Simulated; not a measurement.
# What other settings do to the phonons of ZrSi (model cell, started as rocksalt type)

Aim: a phonon run on ZrSi (model cell, started as rocksalt type) at the usual settings, then tests of other inputs against it.

Program: an electronic-structure code. Level of theory: DFT PBEsol, scalar-relativistic, plane waves, PAW; PAW set soft_1. Results are calculated unless marked as measured.

This is a report of a sequence of runs, with most program output left out.

The structure was built from a prototype and need not be the compound's stable phase.

## 1. The starting structure

The structure is cubic, space group Fm-3m (No. 225). Conventional cell: a = 5.342 Å, b = 5.342 Å, c = 5.342 Å, α = 90.00°, β = 90.00°, γ = 90.00°. Zr has 6 Si at 2.67 Å nearest. Si has 6 Zr at 2.67 Å nearest. Farther neighbours are not listed.

## 2. Zone-centre response

The cell comes from relaxations at this level that are not shown. The zone centre comes first: it holds the modes that light can see, as far as symmetry allows. No field response is asked, since the mesh shows no gap.

File input.yaml:

```yaml
crystal:
  lattice:
    - [0.0, 2.6708369665, 2.6708369665]
    - [2.6708369665, 0.0, 2.6708369665]
    - [2.6708369665, 2.6708369665, 0.0]
  atoms:
    - { symbol: Zr, position: [0.0, 0.0, 0.0] }
    - { symbol: Si, position: [0.5, 0.5, 0.5] }
kpoints:
  mp_grid: { grid: [16, 16, 16] }
hamiltonian:
  xc: pbesol
  pseudopotentials: { kind: paw, paw: { folder: soft_1 }, xc_functional: pbe }
scf:
  occupations: { method: methfessel_paxton, width: 0.2 }
output:
  eigenvalues: true
phonons:
  method: dfpt
```

Run with:

```bash
> dft run input.yaml --threads 4 --pin off --max-ram 10240MiB --backend cpu --events-out ev --progress --plain --runs-dir out
```

Run time: 9.3 s. Hardware: 4 threads of Arm Neoverse V2, shared host; peak memory 0.7 GiB.

This step gave:

* volume per atom: 19.05 Å³
* gap on the k-mesh: 0 eV
* sum-rule residual before enforcement: 1.26e-5 eV/Å²
* point group: m-3m
* highest optical mode at the zone centre (no LO-TO term): 362.0 cm⁻¹
* lowest optical zone-centre mode: 362.0 cm⁻¹

Patterns of degenerate modes are one choice out of their space. The modes at Γ (shares of kinetic energy by element, %):

| mode | frequency (cm⁻¹) | symmetry | Zr % | Si % |
| --- | --- | --- | --- | --- |
| 1 | 0.0 | acoustic | 76 | 24 |
| 2 | 0.0 | acoustic | 76 | 24 |
| 3 | 0.0 | acoustic | 76 | 24 |
| 4 | 362.0 | T1u | 24 | 76 |
| 5 | 362.0 | T1u | 24 | 76 |
| 6 | 362.0 | T1u | 24 | 76 |

Displacements in mode 6 (362.0 cm⁻¹), the largest set to 1:
```
Zr1 -0.31  0.00  0.00
Si2  1.00  0.00  0.00
```

Before it was imposed, the acoustic sum rule was missed by 1.3e-5 eV/Å². Small misses are needed for a sound result but don't prove that mesh and cutoff are converged. The lowest optical mode is real, 362 cm⁻¹.

## 3. The dispersion

Stability and thermal properties need the whole zone. Linear response on a 4×4×4 q mesh gives force constants as far as a supercell of that size would.

Changes to input.yaml since step 2:

```diff
@@ -19 +19,8 @@
   method: dfpt
+  qmesh: [4, 4, 4]
+  temperatures: { t_max: 1000, t_step: 50 }
+  qpath:
+    path:
+      - [[0.0, 0.0, 0.0], [0.5, 0.0, 0.5], [0.625, 0.25, 0.625]]
+      - [[0.375, 0.375, 0.75], [0.0, 0.0, 0.0], [0.5, 0.5, 0.5], [0.5, 0.25, 0.75], [0.5, 0.0, 0.5]]
+    npoints: 10
```

Run time: 5 min. Hardware: 4 threads; peak memory 3.8 GiB.

This step gave:

| Quantity | Value |
| --- | --- |
| lowest frequency on the path | 0 cm⁻¹ |
| highest frequency on the path or at a solved wavevector | 362 cm⁻¹ |
| mean frequency | 245.7 cm⁻¹ |
| Debye temperature (second moment) | 493 K |
| logarithmic mean frequency | 221.2 cm⁻¹ |
| lowest mode on the q mesh (acoustic modes at Γ apart) | 75.29 cm⁻¹ |
| zero-point energy per atom | 45.7 meV |
| heat capacity at 300 K | 21.93 J/(mol atoms K) |
| vibrational entropy at 300 K | 25.07 J/(mol atoms K) |
| edges of the widest gap between branches, on path and mesh | 224.9, 319.6 cm⁻¹ |

Frequencies (cm⁻¹) solved at each irreducible wavevector; negative means imaginary. Frequencies by wavevector, by row:

```csv
q in reciprocal lattice units,star,mode 1,mode 2,mode 3,mode 4,mode 5,mode 6
0 0 0,1,0,0,0,362,362,362
0 0 0.25,8,114.2,114.2,144.4,343.8,343.8,359.9
0 0 -0.5,4,179.1,179.1,224.9,320,320,350.5
0 0.25 0.25,6,75.3,75.3,186.3,325.1,352.9,352.9
0 0.25 -0.5,24,152.5,156.1,176.8,333,335.4,354.3
0 0.25 -0.25,12,98.2,179,207.2,322.6,344.3,354.7
0 -0.5 -0.5,3,115.1,115.1,124.2,334.1,345.7,345.7
0.25 -0.5 -0.25,6,123.8,123.8,199.6,337.2,348.9,348.9
```

Symmetry leaves 8 wavevectors to solve. The lowest mode among them, the acoustic zeros apart, lies at q = (0, 0.25, 0.25) and is real, 75.3 cm⁻¹.

## 4. Test: a supercell key

The change under test: a supercell key. Against the base run the input also has no q mesh and a cap on SCF iterations.

This step: DFT PBEsol, scalar-relativistic, plane waves, PAW.

input.yaml, the sections that differ from step 3:

```yaml
scf:
  occupations: { method: methfessel_paxton, width: 0.2 }
  max_iter: 80
phonons:
  method: dfpt
  supercell: [2, 2, 2]
# crystal, kpoints, hamiltonian, output: as in step 3
```

Elapsed: 0.02 s, on 4 threads; peak memory 0.031 GiB.

The program refused the input before any cycle.

The program's message: “Error: invalid value for `phonons.supercell`: set with method: dfpt — a finite-displacement knob: the key is read under method: fd alone, which displaces atoms in that supercell; dfpt displaces nothin …”

The fault put into the input: a supercell asked of linear response.

## 5. Test: shifted k mesh

The change under test: shifted k mesh. A shifted mesh samples other points and can lower the symmetry. Against the base run the input also has a 2×2×2 q mesh.

This step: DFT PBEsol, scalar-relativistic, plane waves, PAW; PAW set soft_1.

input.yaml, the sections that differ from step 4:

```yaml
kpoints:
  mp_grid: { grid: [16, 16, 16], shift: [0.5, 0.5, 0.5] }
scf:
  occupations: { method: methfessel_paxton, width: 0.2 }
phonons:
  method: dfpt
  qmesh: [2, 2, 2]
  temperatures: { t_max: 1000, t_step: 50 }
  qpath:
    path:
      - [[0.0, 0.0, 0.0], [0.5, 0.0, 0.5], [0.625, 0.25, 0.625]]
      - [[0.375, 0.375, 0.75], [0.0, 0.0, 0.0], [0.5, 0.5, 0.5], [0.5, 0.25, 0.75], [0.5, 0.0, 0.5]]
    npoints: 10
# crystal, hamiltonian, output: as in step 4
```

It took 2.4 min on 4 threads; peak memory 2.1 GiB.

Numbers from this step:

```yaml
sum_rule_residual_before_enforcement: 1.29e-5 eV/Å²
highest_frequency_on_the_path_or_at_a_solved_wavevector: 362.5 cm⁻¹
mean_frequency: 244.9 cm⁻¹
debye_temperature_second_moment: 490 K
logarithmic_mean_frequency: 222.7 cm⁻¹
highest_optical_mode_at_the_zone_centre_no_lo_to_term: 362.4 cm⁻¹
lowest_optical_zone_centre_mode: 362.4 cm⁻¹
lowest_mode_on_the_q_mesh_acoustic_modes_at_gamma_apart: 114.2 cm⁻¹
zero_point_energy_per_atom: 45.54 meV
heat_capacity_at_300_k: 21.97 J/(mol atoms K)
vibrational_entropy_at_300_k: 24.88 J/(mol atoms K)
edges_of_the_widest_gap_between_branches_on_path_and_mesh: 224.8, 312.5 cm⁻¹
```

Frequencies (cm⁻¹) solved at each irreducible wavevector; negative means imaginary. Frequencies by wavevector, by row:

| q in reciprocal lattice units | star | mode 1 | mode 2 | mode 3 | mode 4 | mode 5 | mode 6 |
| --- | --- | --- | --- | --- | --- | --- | --- |
| 0 0 0 | 1 | 0 | 0 | 0 | 362.4 | 362.4 | 362.4 |
| 0 0 -0.5 | 3 | 179.1 | 179.1 | 224.8 | 320.1 | 320.1 | 350.5 |
| 0 -0.5 -0.5 | 3 | 114.2 | 114.2 | 123.6 | 333.4 | 345 | 345 |
| -0.5 -0.5 -0.5 | 1 | 179.1 | 179.1 | 224.8 | 320.1 | 320.1 | 350.5 |

Patterns of degenerate modes are one choice out of their space. Modes at Γ, with each element's share of the kinetic energy:

```csv
mode,frequency (cm⁻¹),symmetry,Zr %,Si %
1,0.0,acoustic,76,24
2,0.0,acoustic,76,24
3,0.0,acoustic,76,24
4,362.4,T1u,24,76
5,362.4,T1u,24,76
6,362.4,T1u,24,76
```

With shifted k mesh the modes at Γ move by up to 0.4 cm⁻¹.

## 6. Test: a typed displacement of 0.0005 Å

The change under test: a typed displacement of 0.0005 Å. A short step drowns in force noise and a long one picks up anharmonic terms. Against the base run the input also has finite displacements, to which this key belongs, in place of linear response, in a 2×2×2 supercell.

Changes to input.yaml since step 5:

```diff
@@ -9,3 +9,3 @@
 kpoints:
-  mp_grid: { grid: [16, 16, 16], shift: [0.5, 0.5, 0.5] }
+  mp_grid: { grid: [16, 16, 16] }
 hamiltonian:
@@ -18,4 +18,4 @@
 phonons:
-  method: dfpt
-  qmesh: [2, 2, 2]
+  method: fd
+  supercell: [2, 2, 2]
   temperatures: { t_max: 1000, t_step: 50 }
@@ -26 +26,2 @@
     npoints: 10
+  amplitude: 0.0005
```

It took 59 s on 4 threads; peak memory 1.7 GiB.

This step gave:

```yaml
atoms_in_the_supercell: 16
sum_rule_residual_before_enforcement: 5.48e-5 eV/Å²
highest_frequency_on_the_path_or_at_a_solved_wavevector: 362.1 cm⁻¹
mean_frequency: 245.1 cm⁻¹
logarithmic_mean_frequency: 222.9 cm⁻¹
highest_optical_mode_at_the_zone_centre_no_lo_to_term: 362.0 cm⁻¹
lowest_optical_zone_centre_mode: 362.0 cm⁻¹
zero_point_energy_per_atom: 45.58 meV
heat_capacity_at_300_k: 21.96 J/(mol atoms K)
vibrational_entropy_at_300_k: 24.85 J/(mol atoms K)
```

Patterns of degenerate modes are one choice out of their space. Modes at Γ, with each element's share of the kinetic energy:

```csv
mode,frequency (cm⁻¹),symmetry,Zr %,Si %
1,0.0,acoustic,76,24
2,0.0,acoustic,76,24
3,0.0,acoustic,76,24
4,362.0,T1u,24,76
5,362.0,T1u,24,76
6,362.0,T1u,24,76
```

With finite displacements and a typed displacement of 0.0005 Å in place of linear response, the modes at Γ move by less than 0.1 cm⁻¹.

## 7. What came out

| Item | Value |
| --- | --- |
| highest optical mode at the zone centre (no LO-TO term), base | 362 cm⁻¹ |
| lowest optical zone-centre mode, base | 362 cm⁻¹ |
| highest optical mode at the zone centre (no LO-TO term), shifted k mesh | 362 cm⁻¹ |
| lowest optical zone-centre mode, shifted k mesh | 362 cm⁻¹ |
| highest optical mode at the zone centre (no LO-TO term), a typed displacement of 0.0005 Å | 362 cm⁻¹ |
| lowest optical zone-centre mode, a typed displacement of 0.0005 Å | 362 cm⁻¹ |

With a supercell key the run was refused at the start: a supercell asked of linear response. With shifted k mesh the modes at Γ move by up to 0.4 cm⁻¹. With finite displacements and a typed displacement of 0.0005 Å in place of linear response, the modes at Γ move by less than 0.1 cm⁻¹. With no gap, or one that is small against the smearing, the frequencies hang on the k mesh and the smearing, most of all near Kohn anomalies. The PAW files were made for PBE and serve the other functionals too. A phonon run warned that its eigensolver left some bands unconverged in a pass. The starting cell was built on a prototype and not taken from a measurement, so the phase need not exist. These are harmonic frequencies at zero temperature: anharmonic shifts, linewidths and thermal expansion are left out.

[Logs are printed without paths, hosts, clocks, repeated set-up lines and the standing remarks that a program may print on its own settings, such as how far it seeks lower states.]

[Hosts, paths, dates, database ids (printed as entryN), source tags and the programs' standing remarks are cut or masked in the printed files.]
